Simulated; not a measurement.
# LaYN2 (built on the sites of a database entry of LaN): phonon inputs changed

Wanted: the effect of changed and faulty phonon settings on LaYN2 (built on the sites of a database entry of LaN).

Method: DFT PBEsol, scalar-relativistic, plane waves, PAW.

The structure was built from a prototype and need not be the compound's stable phase.

## 1. Starting point

It takes space group P4mm (No. 99, tetragonal). The conventional cell has a = 4.314 Å, b = 4.314 Å, c = 3.551 Å, α = 90.00°, β = 90.00°, γ = 90.00°. La has 4 N at 2.41 Å nearest. Y has 4 N at 2.29 Å nearest. Nearest to N lie 2 Y at 2.29 Å and 2 La at 2.41 Å. Farther neighbours and most contacts between anions are not listed.

## 2. Modes at Γ

The cell comes from relaxations at this level that are not shown. The zone centre comes first: it holds the modes that light can see, as far as symmetry allows. The response to a homogeneous field gives the Born charges and the dielectric tensor, and its change with displacement the Raman tensors.

input.yaml

```yaml
crystal:
  lattice:
    - [4.314313782, 0.0, 0.0]
    - [0.0, 4.314313782, 0.0]
    - [0.0, 0.0, 3.5512200947]
  atoms:
    - { symbol: La, position: [0.5, 0.0, 0.2797470741] }
    - { symbol: "Y", position: [0.0, 0.5, 0.7628657934] }
    - { symbol: "N", position: [0.5, 0.5, -0.0213064337] }
    - { symbol: "N", position: [0.0, 0.0, -0.0213064337] }
kpoints:
  mp_grid: { grid: [6, 6, 6] }
hamiltonian:
  xc: pbesol
scf:
  occupations: { method: fixed }
output:
  eigenvalues: true
phonons:
  method: dfpt
  dielectric: true
  rigid_motions: translations
  raman: true
```

Command:

```bash
$ dft run input.yaml --threads 8 --pin off --max-ram 14336MiB --backend cpu --events-out ev --progress --plain --runs-dir out
```

Numbers of over 12 decimals in the logs are rounded to 6 here.

What it wrote:

```text
Engine: dft, aarch64-unknown-linux-gnu
Pseudopotentials: kind: paw
Pseudopotential: La, paw, valence charge 11, recommended cutoff 420 eV (normal), La.paw
Pseudopotential: Y, paw, valence charge 11, recommended cutoff 420 eV (normal), Y.paw
Pseudopotential: N, paw, valence charge 5, recommended cutoff 420 eV (normal), N.paw
Functional definition: PBEsol
  exchange = pbesol_x
  correlation = pbesol_c
Crystal: 4 atoms, lattice volume = 66.100 Å³
Basis set: ecut = 420 eV, 1283 PW (Γ), exchange–correlation on 60×60×48 points (8 copies of the dense FFT grid, shifted against one another)
Bands: 20, of which v1, the nominal top of the filled ones, is band 16 counted from 1 (15 counted from 0)
Symmetry: 8 space group operations
k-points: 112 of 216 (irreducible under 1 space group operation, time reversal used)
Non-local potential: La, projectors of the file, l = 0: 3, l = 1: 2, l = 2: 2, l = 3: 3
Non-local potential: Y, projectors of the file, l = 0: 3, l = 1: 2, l = 2: 2, l = 3: 1
Non-local potential: N, projectors of the file, l = 0: 2, l = 1: 2, l = 2: 1
PAW form: soft (Blöchl's): semilocal exchange-correlation on the pseudo side does not see the compensation charge
PAW frozen core: La, regenerated for the run's functional, and the local potential with it (the file was generated under x = pbe(κ = 0.804, μ = 0.219515), c = pbe(β = 0.066725))
PAW frozen core: Y, regenerated for the run's functional, and the local potential with it (the file was generated under x = pbe(κ = 0.804, μ = 0.219515), c = pbe(β = 0.066725))
PAW frozen core: N, regenerated for the run's functional, and the local potential with it (the file was generated under x = pbe(κ = 0.804, μ = 0.219515), c = pbe(β = 0.066725))
PAW one-centre angular grid: La, 590 points (default); XC on 64 Gauss nodes
PAW one-centre angular grid: Y, 590 points (default); XC on 64 Gauss nodes
PAW one-centre angular grid: N, 110 points (default); XC on 64 Gauss nodes
Initial density: superposition of atomic densities (neutral atoms: chi_scale 0, normalization atom), corrected by the library's trained network
Initial wavefunctions: pseudopotential atomic-orbital guess
Functional: x = pbesol(κ = 0.804, μ = 0.123457), c = pbesol(β = 0.046)
SCF iter   1: F=—  HF=-10718.523524 eV  |F-HF|=—  |Δ(HF+E_count)|=         —  Δρ=1.21e-2  dr2=1.07e-1  ethr=1.77e-3  ⟨swp⟩=4.2  Hψ=8627  notcnv=0  defer=182
preconditioner: auto → Resta (q_TF=auto, 2.418 Å⁻¹)  ε∞=4.4  [insulator: Δε(μ)=0.965 eV  Ē_g=13.081 eV  n_scr=18 (ndim 8)  ℏωp=24.2 eV  f_vac=0.000  ε∞_Penn≈4.4]
SCF iter   2: F=—  HF=-10718.506256 eV  |F-HF|=—  |Δ(HF+E_count)|=   1.73e-2  Δρ=4.83e-3  dr2=1.70e-2  ethr=3.33e-4  ⟨swp⟩=2.4  Hψ=4390  notcnv=0  defer=222
SCF iter   3: F=—  HF=-10718.503270 eV  |F-HF|=—  |Δ(HF+E_count)|=   2.99e-3  Δρ=2.13e-3  dr2=2.77e-3  ethr=5.31e-5  ⟨swp⟩=2.0  Hψ=3818  notcnv=0  defer=220
SCF iter   4: F=—  HF=-10718.502867 eV  |F-HF|=—  |Δ(HF+E_count)|=   4.03e-4  Δρ=3.22e-4  dr2=9.92e-5  ethr=8.66e-6  ⟨swp⟩=2.5  Hψ=3746  notcnv=0  defer=224
SCF iter   5: F=—  HF=-10718.502864 eV  |F-HF|=—  |Δ(HF+E_count)|=   2.43e-6  Δρ=6.77e-5  dr2=3.26e-6  ethr=3.10e-7  ⟨swp⟩=2.1  Hψ=3543  notcnv=0  defer=217
SCF iter   6: F=—  HF=-10718.502866 eV  |F-HF|=—  |Δ(HF+E_count)|=   1.77e-6  Δρ=1.43e-5  dr2=1.11e-7  ethr=1.02e-8  ⟨swp⟩=2.8  Hψ=4177  notcnv=0  defer=52
SCF iter   7: F=—  HF=-10718.502866 eV  |F-HF|=—  |Δ(HF+E_count)|=   4.52e-8  Δρ=1.75e-6  dr2=1.40e-9  ethr=3.48e-10  ⟨swp⟩=2.2  Hψ=3584  notcnv=0  defer=52
SCF iter   8: F=-10718.502866 eV  HF=-10718.502866 eV  |F-HF|=2.36e-11  |Δ(HF+E_count)|=  7.60e-10  Δρ=3.39e-7  dr2=4.93e-11  ethr=1.00e-12  ⟨swp⟩=10.6  Hψ=14991  notcnv=0
SCF 1 converged in 8 iterations: F = -10718.502866 eV  dr2 = 4.93e-11
  greatest PAW one-centre occupation: 0.993 electrons in one spin orbital (limit 2), on the Y atom at site 1 (counted from 0), in its partial waves of l = 0
DFPT response loops at Γ: preconditioner auto → Resta (q_TF=auto, 2.418 Å⁻¹)  ε∞=7.6 (no band partly filled); β = 1.00, the filter's whole step (`scf.mixing.beta` (0.50) is not read by the response loops at its default; to damp them type it under 1.00, their step now; it binds the ground state too); Broyden in place of MSR1
── the response to a field inside a basis, on 10×10×12 k-points: an SCF that follows is theirs, and a resumed run solves both again ──
Bands: 17, of which v1, the nominal top of the filled ones, is band 16 counted from 1 (15 counted from 0)
k-points: 90
Initial density: handed on by an earlier stage of this run
Initial wavefunctions: pseudopotential atomic-orbital guess (no wavefunctions were taken with the density)
Eigensolver: Dense (90 Hₖ)
SCF iter   1: F=—  HF=-10718.503445 eV  |F-HF|=—  |Δ(HF+E_count)|=         —  Δρ=2.57e-4  dr2=6.60e-6  ethr=1.00e-1
preconditioner: auto → Resta (q_TF=auto, 2.418 Å⁻¹)  ε∞=4.8  [insulator: Δε(μ)=1.159 eV  Ē_g=12.366 eV  n_scr=18 (ndim 8)  ℏωp=24.2 eV  f_vac=0.000  ε∞_Penn≈4.8]
SCF iter   2: F=—  HF=-10718.503450 eV  |F-HF|=—  |Δ(HF+E_count)|=   5.48e-6  Δρ=1.29e-4  dr2=2.57e-6  ethr=2.06e-8
SCF iter   3: F=—  HF=-10718.503452 eV  |F-HF|=—  |Δ(HF+E_count)|=   1.89e-6  Δρ=5.32e-5  dr2=4.29e-7  ethr=8.05e-9
SCF iter   4: F=—  HF=-10718.503452 eV  |F-HF|=—  |Δ(HF+E_count)|=   2.72e-7  Δρ=2.90e-6  dr2=2.53e-9  ethr=1.34e-9
SCF iter   5: F=-10718.503452 eV  HF=-10718.503452 eV  |F-HF|=3.82e-11  |Δ(HF+E_count)|=   1.89e-9  Δρ=4.27e-7  dr2=9.96e-11  ethr=7.92e-12
SCF 1 converged in 5 iterations: F = -10718.503452 eV  dr2 = 9.96e-11
DFPT response loops at Γ: preconditioner auto → Resta (q_TF=auto, 2.418 Å⁻¹)  ε∞=7.2 (no band partly filled); β = 1.00, the filter's whole step (`scf.mixing.beta` (0.50) is not read by the response loops at its default; to damp them type it under 1.00, their step now; it binds the ground state too); Broyden in place of MSR1
DFPT response loops at Γ: mixed as the last ones told, above
WARN: field response: ε∞ stands inside a basis, on 10×10×12 points; the force constants stand on the 6×6×6 k-mesh, whose period is 10.76 times the interband length at k = (0.0000, 0.0000, 0.0000), direct gap 1.413 eV, under 14: take them and everything formed from them as unconverged, and compare with a denser kpoints.mp_grid
SCF converged after 8 iterations
Free energy (F): -10718.502866 eV
Harris-Foulkes:  -10718.502866 eV  (|F-HF|=2.36e-11)
Internal energy: -10718.502866 eV  (E = F + TS)
E sigma→0 (E₀):  -10718.502866 eV
Fermi energy:    12.013546 eV
--- Per-component energies (eV) ---
  E_band       = -46.784017
  E_kinetic    = 760.817309
  E_local      = -1099.832854  (includes V_loc(G=0)·N_el)
  E_nonlocal   = 241.495113
  E_hartree    = 355.174799
  E_xc         = -432.474558
  E_vxc        = -501.905835  (∫ρ·V_xc dr)
  E_paw        = -8347.057321  (= ΣΔE_a)
  E_vpaw       = -157.707489  (= ΣTr[D̂ρ^β])
  E_aug_tail   = 0.000178  (compensation charges beyond the density's cutoff)
  E_ewald      = -2197.000011
  E_core_change = 0.374480  (= ΣΔE_core)
  E_smearing   = -0.000000  (= −TS)
  E_closure    = 0.000000  (closes the sum)
  Σ components = -10718.502866   (vs F -10718.502866, Δ=0.00e0)
--- Band table (eV; the first three rows and the last of 112) ---
  k-point 0: bands = [... 12 lower, 10.4481, 10.9162, 11.8048, 11.8048, 13.2181, 13.5587, 15.2424, 15.3775]
  k-point 1: bands = [... 12 lower, 10.1852, 10.2676, 11.5020, 11.5020, 13.6959, 13.7697, 15.4825, 15.7655]
  k-point 2: bands = [... 12 lower, 9.6896, 9.6896, 10.9928, 10.9928, 14.3092, 15.0041, 16.1071, 16.1580]
  k-point 111: bands = [... 12 lower, 10.3457, 10.4424, 10.4825, 10.9445, 13.6679, 15.1786, 15.1786, 15.8434]
--- Phonons (Γ-DFPT): 7 representative perturbations + reference, on 112 of 216 k-points (Σ response iterations 21) ---
  k mesh reduced under 1 symmetry operation, with k and −k counted as one. Each operation leaves every solved perturbation unchanged. A smaller set is not considered because the run solves the response to a homogeneous field
  ASR residual: 2.305e-4 → 0.000e0 eV/Å²; symmetrization residual: 1.164e-6 eV/Å²
  ASR residual per site (eV/Å²): 1.12e-4 2.31e-4 4.86e-5 4.86e-5
  Γ frequencies (cm⁻¹): 0.00 0.00 0.00 174.36 186.75 186.75 200.25 314.49 314.49 353.96 474.10 474.10
  ε∞ (high-frequency dielectric tensor):
       11.558116     0.000000    -0.000000
        0.000000    11.558116     0.000000
       -0.000000     0.000000     7.466947
  ε⁰ (static dielectric tensor: ions relaxed, cell fixed):
       37.782823    -0.000000    -0.000000
       -0.000000    37.782823     0.000000
       -0.000000     0.000000    13.081498
  ε⁰ − ε∞ (ionic part):
       26.224707    -0.000000    -0.000000
       -0.000000    26.224707     0.000000
       -0.000000     0.000000     5.614551
  softest optical mode at Γ: 174.36 cm⁻¹; the repairs (sum rule, projections) moved no ω² at Γ by more than (1.10 cm⁻¹)²
  Born effective charges Z* (e; rows j = field, columns β = displacement):
    site 0:
         4.38878    0.00000   -0.00000
         0.00000    4.38878    0.00000
        -0.00000    0.00000    2.79594
    site 1:
         4.92047    0.00000   -0.00000
         0.00000    4.92047    0.00000
        -0.00000    0.00000    2.03678
    site 2:
        -4.62617    0.00000    0.00000
         0.00000   -4.68308    0.00000
         0.00000    0.00000   -2.41636
    site 3:
        -4.68308    0.00000   -0.00000
         0.00000   -4.62617    0.00000
        -0.00000    0.00000   -2.41636
  Z* charge neutrality: 2.019e-3 e pre-enforcement
  solved inside a basis spanned on kpoints, on 10×10×12 k-points transformed towards the longest dipole: ε∞ is read to err by 3.7e-2, Z* by 1.7e-2 e (field_mesh: kpoints solves on kpoints); Z* is corrected for what the basis lacks
  Raman tensors (in the event stream and the table raman_tensors.tsv): an entry may err by 5.4e0 Å², one of the second-order susceptibility by 2.3e1 pm/V (basis, points and sum rule); their sum over the sites missed zero by 6.290e-4 Å² ahead of its enforcement
  optical modes at Γ without the LO–TO term, one row a degenerate level:
      ω (cm⁻¹)  modes    IR ((D/Å)²/amu)  static Raman (Å⁴/amu)  depolarisation
        174.36      1             0.0612                57.8103           0.733
        186.75      2             0.1074                 9.1762           0.750
        200.25      1             0.0000                64.5053           0.750
        314.49      2           159.5641                90.3708           0.750
        353.96      1            21.5477               350.0183           0.015
        474.10      2             2.0376               276.3544           0.750
  optical modes at Γ + LO–TO along q̂ = [1.0000, 0.0000, 0.0000]:
      ω (cm⁻¹)  modes    IR ((D/Å)²/amu)  static Raman (Å⁴/amu)  depolarisation
        174.36      1             0.0612                57.8103           0.733
        186.75      1             0.0537                 4.5881           0.750
        186.84      1             0.0027                 3.6977           0.750
        200.25      1             0.0000                64.5053           0.750
        314.49      1            79.7821                45.1854           0.750
        353.96      1            21.5477               350.0183           0.015
        470.43      1             1.4237               118.8455           0.750
        474.10      1             1.0188               138.1772           0.750
        572.76      1            79.4281               151.4548           0.750
  optical modes at Γ + LO–TO along q̂ = [0.0000, 1.0000, 0.0000]:
      ω (cm⁻¹)  modes    IR ((D/Å)²/amu)  static Raman (Å⁴/amu)  depolarisation
        174.36      1             0.0612                57.8103           0.733
        186.75      1             0.0537                 4.5881           0.750
        186.84      1             0.0027                 3.6977           0.750
        200.25      1             0.0000                64.5053           0.750
        314.49      1            79.7821                45.1854           0.750
        353.96      1            21.5477               350.0183           0.015
        470.43      1             1.4237               118.8455           0.750
        474.10      1             1.0188               138.1772           0.750
        572.76      1            79.4281               151.4548           0.750
  optical modes at Γ + LO–TO along q̂ = [0.0000, 0.0000, 1.0000]:
      ω (cm⁻¹)  modes    IR ((D/Å)²/amu)  static Raman (Å⁴/amu)  depolarisation
        174.74      1             0.0156                57.0938           0.729
        186.75      2             0.1074                 9.1762           0.750
        200.25      1             0.0000                64.5053           0.750
        314.49      2           159.5641                90.3708           0.750
        467.47      1            21.5933              1139.5468           0.030
        474.10      2             2.0376               276.3544           0.750
```

Elapsed: 2.3 min, on 8 threads of Arm Neoverse V1, shared host; peak memory 1.9 GiB.

A gap read on the k-mesh alone can miss the band edges.

Numbers from this step:

```yaml
gap_on_the_k_mesh: 1.038 eV
volume_per_atom: 16.52 Å³
sum_rule_residual_before_enforcement: 2.31e-4 eV/Å²
miss_of_the_charge_sum_rule: 0.002019 e
estimated_error_of_the_dielectric_tensor: 0.03658
estimated_error_of_the_born_charges: 0.01697 e
point_group: 4mm
highest_optical_mode_at_the_zone_centre_no_lo_to_term: 474.1 cm⁻¹
lowest_optical_zone_centre_mode: 174.4 cm⁻¹
mean_high_frequency_dielectric_constant: 10.19
largest_born_charge_third_of_the_trace: 3.959 e
mean_static_dielectric_constant: 29.55
top_of_the_zone_centre_spectrum_with_the_field: 572.8 cm⁻¹
```

Without the LO-TO term. Patterns of degenerate modes are one choice out of their space. The modes at Γ (shares of kinetic energy by element, %):

```tsv
mode	frequency (cm⁻¹)	symmetry	La %	Y %	N %
1	0.0	acoustic	54	35	11
2	0.0	acoustic	54	35	11
3	0.0	acoustic	54	35	11
4	174.4	A1	41	58	0
5	186.8	E	42	56	1
6	186.8	E	42	56	1
7	200.2	B1	0	0	100
8	314.5	E	3	9	88
9	314.5	E	3	9	88
10	354.0	A1	4	7	89
11	474.1	E	0	0	100
12	474.1	E	0	0	100
```

Displacements in mode 4 (174.4 cm⁻¹), the largest set to 1:
```
La1  0.00  0.00 -0.67
Y2   0.00  0.00  1.00
N3   0.00  0.00  0.16
N4   0.00  0.00  0.16
```

Displacements in mode 5 (186.8 cm⁻¹), the largest set to 1:
```
La1  0.00 -0.69  0.00
Y2   0.00  1.00  0.00
N3   0.00  0.24  0.00
N4   0.00  0.30  0.00
```

Before it was imposed, the acoustic sum rule was missed by 2.3e-4 eV/Å² and the charge sum rule by 0.0020 e. Small misses are needed for a sound result but don't prove that mesh and cutoff are converged. The lowest optical mode is real, 174 cm⁻¹.

The log warns of the k mesh: “the force constants stand on the 6×6×6 k-mesh, whose period is 10.76 times the interband length at k = (0.0000, 0.0000, 0.0000), direct gap 1.413 eV, under 14: take them and everything formed from them as unconverged”.

(Continued in part 2 of 2.)

[Logs are printed without paths, hosts, clocks, repeated set-up lines and the standing remarks that a program may print on its own settings, such as how far it seeks lower states.]

[Hosts, paths, dates, database ids (printed as entryN), source tags and the programs' standing remarks are cut or masked in the printed files.]
